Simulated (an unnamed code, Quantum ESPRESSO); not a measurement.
**ZnGe (Pm-3m): faulty phonon inputs**

Wanted: the program's answer to mistakes in the inputs for ZnGe (Pm-3m).

Main program and level: Quantum ESPRESSO 7.5; DFT PBEsol, scalar-relativistic, plane waves, GBRV ultrasoft pseudopotentials.

The structure was built from a prototype and need not be the compound's stable phase.

## (1) The structure

It takes space group Pm-3m (No. 221, cubic). Conventional cell: a = 3.227 Å, b = 3.227 Å, c = 3.227 Å, α = 90.00°, β = 90.00°, γ = 90.00°. Ge has 8 Zn at 2.79 Å nearest. Zn has 8 Ge at 2.79 Å nearest. Farther neighbours are not listed.

As a file:

```
Ge Zn
1.0
     3.22739    0.00000    0.00000
     0.00000    3.22739    0.00000
     0.00000    0.00000    3.22739
Ge Zn
1 1
Cartesian
  0.0000 0.0000 0.0000
  1.6137 1.6137 1.6137
```

## (2) Self-consistent run for the response

The response is built on this ground state, so it is converged far tighter than an energy would need. Occupations are smeared.

Contents of scf.in:

```
&control
   calculation = 'scf'
   prefix = 'x'
   outdir = './tmp'
   pseudo_dir = './pseudo'
   tprnfor = .true.
   tstress = .true.
/
&system
   ibrav = 1
   celldm(1) = 6.09887745
   nat = 2
   ntyp = 2
   ecutwfc = 45.0
   ecutrho = 270.0
   occupations = 'smearing'
   smearing = 'mv'
   degauss = 0.02
/
&electrons
   conv_thr = 1.0d-12
   mixing_beta = 0.7
   electron_maxstep = 100
/
ATOMIC_SPECIES
 Ge     72.6300  Ge.upf
 Zn     65.3800  Zn.upf
ATOMIC_POSITIONS crystal
 Ge     0.000000000   0.000000000   0.000000000
 Zn     0.500000000   0.500000000   0.500000000
K_POINTS automatic
 12 12 12 0 0 0
```

On the command line:

```
$ OMP_NUM_THREADS=1 mpirun -n 4 pw.x -nk 4 -in scf.in > scf.out
```

The program printed:

```text
[banners, grids, parts of the stress and lines that vanish by symmetry left out]
Program PWSCF v.7.5
     bravais-lattice index     =            1
     lattice parameter (alat)  =       6.0989  a.u.
[...]
kinetic-energy cutoff     =      45.0000  Ry
     charge density cutoff     =     270.0000  Ry
     scf convergence threshold =      1.0E-12
[...]
Exchange-correlation= SLA  PW   PSX  PSC
                           (   1   4  10   8   0   0   0)
[...]
48 Sym. Ops., with inversion, found
[...]
number of k points=    84  Marzari-Vanderbilt smearing, width (Ry)=  0.0200
[...]
End of self-consistent calculation
[...]
the Fermi energy is    12.2033 ev
!    total energy              =    -674.39740094 Ry
[...]
convergence has been achieved in  11 iterations
[...]
atom    1 type  1   force =     0.00000000    0.00000000    0.00000000
     atom    2 type  2   force =     0.00000000    0.00000000    0.00000000
     Total force =     0.000000     Total SCF correction =     0.000000
[...]
total   stress  (Ry/bohr**3)                   (kbar)     P=       -3.58
[...]
XML data file, charge density, pseudopotentials, collected wavefunctions

   JOB DONE.
```

Wall time 11 s (4 MPI ranks of Arm Neoverse V1, shared host).

This step gave:

| Quantity | Value |
| --- | --- |
| volume per atom | 16.81 Å³ |
| pressure | -0.3580 GPa |
| gap on the k-mesh | 0 eV |

The cell stands at -0.36 GPa, so the frequencies below are those of a cell under stress.

## (3) Linear response at Γ

At q = 0 one unit cell holds all displacements; symmetry groups them into irreducible representations that are solved one by one. With smeared occupations no response to a homogeneous field can be asked.

Contents of ph.in:

```
phonons
&inputph
   prefix = 'x'
   outdir = './tmp'
   fildyn = 'g.dyn'
   tr2_ph = 1.0d-18
   alpha_mix(1) = 0.4
   nmix_ph = 8
/
0.000000000000 0.000000000000 0.000000000000
```

On the command line:

```
$ OMP_NUM_THREADS=1 mpirun -n 4 ph.x -nk 4 -in ph.in > ph.out
```

The program printed:

```text
[banners, grids, parts of the stress and lines that vanish by symmetry left out]
[banner, memory and clock lines left out]
Program PHONON v.7.5

     ./tmp/x.save/

     IMPORTANT: XC functional enforced from input :
     Exchange-correlation= PBESOL
                           (   1   4  10   8   0   0   0)
     Any further DFT definition will be discarded
     Please, verify this is what you really want

     G-vector sticks info

     Reading collected, re-writing distributed wavefunctions in ./tmp/

     Number and degeneracy of irreps per q-point
       N         xq(1)         xq(2)         xq(3)   N irreps
       1   0.000000000   0.000000000   0.000000000       2
        3   3

     Calculation of q =    0.0000000   0.0000000   0.0000000

     phonons

     bravais-lattice index     =            1
     lattice parameter (alat)  =       6.0989  a.u.
     unit-cell volume          =     226.8557 (a.u.)^3
     number of atoms/cell      =            2
     number of atomic types    =            2
     kinetic-energy cut-off    =      45.0000  Ry
     charge density cut-off    =     270.0000  Ry
     convergence threshold     =      1.0E-18
     beta                      =       0.4000
     number of iterations used =            8
     Exchange-correlation= PBESOL
                           (   1   4  10   8   0   0   0)

     celldm(1)=    6.09888  celldm(2)=    0.00000  celldm(3)=    0.00000
     celldm(4)=    0.00000  celldm(5)=    0.00000  celldm(6)=    0.00000

     crystal axes: (cart. coord. in units of alat)
               a(1) = (  1.0000  0.0000  0.0000 )
               a(2) = (  0.0000  1.0000  0.0000 )
               a(3) = (  0.0000  0.0000  1.0000 )

     reciprocal axes: (cart. coord. in units 2 pi/alat)
               b(1) = (  1.0000  0.0000  0.0000 )
               b(2) = (  0.0000  1.0000  0.0000 )
               b(3) = (  0.0000  0.0000  1.0000 )

     Atoms inside the unit cell:

     Cartesian axes

     site n.  atom      mass           positions (alat units)
        1  Ge     72.6300   tau(    1) = (    0.00000    0.00000    0.00000  )
        2  Zn     65.3800   tau(    2) = (    0.50000    0.50000    0.50000  )

     Computing dynamical matrix for
                    q = (   0.0000000   0.0000000   0.0000000 )

     49 Sym.Ops. (with q -> -q+G )

     G cutoff =  254.3922  (  17071 G-vectors)     FFT grid: ( 32, 32, 32)
     G cutoff =  169.5948  (   9171 G-vectors)  smooth grid: ( 27, 27, 27)

     number of k points=    84  Marzari-Vanderbilt smearing, width (Ry)=  0.0200
                       cart. coord. in units 2pi/alat
        k(    1) = (   0.0000000   0.0000000   0.0000000), wk =   0.0011574
        k(    2) = (   0.0000000   0.0000000   0.0833333), wk =   0.0069444
        k(    3) = (   0.0000000   0.0000000   0.1666667), wk =   0.0069444
        [... further k-points left out ...]

     PseudoPot. # 1 for Ge read from file:
     ./pseudo/Ge.upf
     Pseudo is Ultrasoft + core correction, Zval = 14.0
     Using radial grid of  873 points,  6 beta functions with:
                l(1) =   0
                l(2) =   0
                l(3) =   1
                l(4) =   1
                l(5) =   2
                l(6) =   2
     Q(r) pseudized with  8 coefficients,  rinner =    1.400   1.400   1.400
                                                       1.400   1.400

     PseudoPot. # 2 for Zn read from file:
     ./pseudo/Zn.upf
     Pseudo is Ultrasoft, Zval = 20.0
     Using radial grid of  943 points,  6 beta functions with:
                l(1) =   0
                l(2) =   0
                l(3) =   1
                l(4) =   1
                l(5) =   2
                l(6) =   2
     Q(r) pseudized with  8 coefficients,  rinner =    1.100   1.100   1.100
                                                       1.100   1.100

     Mode symmetry, O_h (m-3m)  point group:

     Atomic displacements:
     There are    2 irreducible representations

     Representation     1      3 modes -  To be done

     Representation     2      3 modes -  To be done

     Alpha used in Ewald sum =   2.5000

     Representation #   1 modes #   1   2   3

     Self-consistent Calculation
      iter #   1   av.it.:   9.1
      thresh= 1.000E-02 alpha_mix =  0.400 |ddv_scf|^2 =  2.804E-05
      iter #   2   av.it.:  12.8
      thresh= 5.295E-04 alpha_mix =  0.400 |ddv_scf|^2 =  3.992E-06
      iter #   3   av.it.:  13.1
      thresh= 1.998E-04 alpha_mix =  0.400 |ddv_scf|^2 =  1.666E-07
      iter #   4   av.it.:  14.7
      thresh= 4.082E-05 alpha_mix =  0.400 |ddv_scf|^2 =  1.746E-09
      iter #   5   av.it.:  14.9
      thresh= 4.179E-06 alpha_mix =  0.400 |ddv_scf|^2 =  3.364E-11
      iter #   6   av.it.:  13.6
      thresh= 5.800E-07 alpha_mix =  0.400 |ddv_scf|^2 =  6.273E-12
      iter #   7   av.it.:  14.4
      thresh= 2.505E-07 alpha_mix =  0.400 |ddv_scf|^2 =  2.713E-14
      iter #   8   av.it.:  15.2
      thresh= 1.647E-08 alpha_mix =  0.400 |ddv_scf|^2 =  5.231E-16
      iter #   9   av.it.:  15.4
      thresh= 2.287E-09 alpha_mix =  0.400 |ddv_scf|^2 =  9.517E-18
      iter #  10   av.it.:  14.3
      thresh= 3.085E-10 alpha_mix =  0.400 |ddv_scf|^2 =  6.823E-21

     End of self-consistent calculation

     Convergence has been achieved

     Representation #   2 modes #   4   5   6

     Self-consistent Calculation
      iter #   1   av.it.:   7.7
      thresh= 1.000E-02 alpha_mix =  0.400 |ddv_scf|^2 =  1.097E-05
      iter #   2   av.it.:  12.1
      thresh= 3.313E-04 alpha_mix =  0.400 |ddv_scf|^2 =  1.084E-06
      iter #   3   av.it.:  12.0
      thresh= 1.041E-04 alpha_mix =  0.400 |ddv_scf|^2 =  6.517E-08
      iter #   4   av.it.:  13.7
      thresh= 2.553E-05 alpha_mix =  0.400 |ddv_scf|^2 =  1.364E-09
      iter #   5   av.it.:  14.5
      thresh= 3.693E-06 alpha_mix =  0.400 |ddv_scf|^2 =  7.563E-12
      iter #   6   av.it.:  14.1
      thresh= 2.750E-07 alpha_mix =  0.400 |ddv_scf|^2 =  1.197E-12
      iter #   7   av.it.:  14.0
      thresh= 1.094E-07 alpha_mix =  0.400 |ddv_scf|^2 =  2.962E-15
      iter #   8   av.it.:  14.0
      thresh= 5.442E-09 alpha_mix =  0.400 |ddv_scf|^2 =  3.570E-16
      iter #   9   av.it.:  14.4
      thresh= 1.890E-09 alpha_mix =  0.400 |ddv_scf|^2 =  3.373E-19

     End of self-consistent calculation

     Convergence has been achieved

     Number of q in the star =    1
     List of q in the star:
          1   0.000000000   0.000000000   0.000000000

     Diagonalizing the dynamical matrix

     q = (    0.000000000   0.000000000   0.000000000 )

 **************************************************************************
     freq (    1) =      -0.921603 [THz] =     -30.741353 [cm-1]
     freq (    2) =      -0.921603 [THz] =     -30.741353 [cm-1]
     freq (    3) =      -0.921603 [THz] =     -30.741353 [cm-1]
     freq (    4) =       3.243576 [THz] =     108.194035 [cm-1]
     freq (    5) =       3.243576 [THz] =     108.194035 [cm-1]
     freq (    6) =       3.243576 [THz] =     108.194035 [cm-1]
 **************************************************************************

     Mode symmetry, O_h (m-3m)  point group:

     freq (   1-   3) =        -30.7  [cm-1]   --> T_1u G_15  G_4- I
     freq (   4-   6) =        108.2  [cm-1]   --> T_1u G_15  G_4- I
```

Elapsed: 3.3 min, on 4 MPI ranks; 13 min of CPU time.

Read from the output:

| Property | Result |
| --- | --- |
| largest acoustic frequency at the zone centre before the sum rule | -30.74 cm⁻¹ |
| highest optical zone-centre mode (no LO-TO term) | 108.2 cm⁻¹ |
| lowest optical zone-centre mode | 108.2 cm⁻¹ |

The acoustic modes at Γ come out as far as 30.7 cm⁻¹ from zero, where they should vanish, a sizeable error of basis and grid or of the response kernel of this functional.

## (4) Response at one wavevector: electron-phonon sums without their files

It starts from a fresh copy of the ground state of step 2.

Contents of ph.in:

```
phonons
&inputph
   prefix = 'x'
   outdir = './tmp'
   fildyn = 'b.dyn'
   tr2_ph = 1.0d-18
   alpha_mix(1) = 0.4
   nmix_ph = 8
   electron_phonon = 'interpolated'
/
0.499999999599 0.000000000000 0.499999999599
```

The program printed:

```text
[banner, memory and clock lines left out]
Program PHONON v.7.5

     ./tmp/x.save/

     IMPORTANT: XC functional enforced from input :
     Exchange-correlation= PBESOL
                           (   1   4  10   8   0   0   0)
     Any further DFT definition will be discarded
     Please, verify this is what you really want

     G-vector sticks info

     Reading collected, re-writing distributed wavefunctions in ./tmp/

 %%%%%%%%%%%%%%%%%%%%%%%%%%%%%%%%%%%%%%%%%%%%%%%%%%%%%%%%%%%%%%%%%%%%%%%%%%%%%%
     Error in routine phq_readin (1):
     El-ph needs a DeltaVscf file
 %%%%%%%%%%%%%%%%%%%%%%%%%%%%%%%%%%%%%%%%%%%%%%%%%%%%%%%%%%%%%%%%%%%%%%%%%%%%%%

     stopping ...
```

It took 1 s on 4 MPI ranks.

The program refused the input: “Error in routine phq_readin (1)”.

The fault: electron-phonon sums without their files.

The sums need a metal and the stored change of the potential (fildvscf).

## (5) Ground state: one k-point

A fault is put into the input on purpose.

scf.in: that of step 2 with these lines changed.

```diff
@@ -20,5 +20,5 @@
 &electrons
-   conv_thr = 1.0d-12
+   conv_thr = 1.0d-10
    mixing_beta = 0.7
-   electron_maxstep = 100
+   electron_maxstep = 60
 /
@@ -31,2 +31,2 @@
 K_POINTS automatic
- 12 12 12 0 0 0
+ 1 1 1 0 0 0
```

On the command line:

```
$ OMP_NUM_THREADS=1 mpirun -n 4 pw.x -nk 1 -in scf.in > scf.out
```

The program printed:

```text
[banners, grids, parts of the stress and lines that vanish by symmetry left out]
[banner, memory and clock lines left out]
Program PWSCF v.7.5

[...]
kinetic-energy cutoff     =      45.0000  Ry
     charge density cutoff     =     270.0000  Ry
     scf convergence threshold =      1.0E-10
[...]
Exchange-correlation= SLA  PW   PSX  PSC
                           (   1   4  10   8   0   0   0)
[...]
48 Sym. Ops., with inversion, found
[...]
number of k points=     1  Marzari-Vanderbilt smearing, width (Ry)=  0.0200
[...]
End of self-consistent calculation
[...]
the Fermi energy is    13.6338 ev
!    total energy              =    -673.64170105 Ry
[...]
convergence has been achieved in   8 iterations
[...]
atom    1 type  1   force =     0.00000000    0.00000000    0.00000000
     atom    2 type  2   force =     0.00000000    0.00000000    0.00000000
     Total force =     0.000000     Total SCF correction =     0.000000
[...]
total   stress  (Ry/bohr**3)                   (kbar)     P=      115.95
[...]
XML data file, charge density, pseudopotentials, collected wavefunctions
```

It took 1.5 s on 4 MPI ranks.

The program raised no error, yet the settings are not those of a careful run.

The fault: one k-point; the pressure is 11.60 GPa against -0.3580 GPa in the sound run.

One point can't stand for the zone of a small cell; the mesh has to be converged.

(Continued in part 2 of 2.)

[Host names and launcher messages were left out of these logs when they were recorded.]

[Logs are printed without paths, hosts, clocks, repeated set-up lines and the standing remarks that a program may print on its own settings, such as how far it seeks lower states.]

[Hosts, paths, dates, database ids (printed as entryN), source tags and the programs' standing remarks are cut or masked in the printed files.]
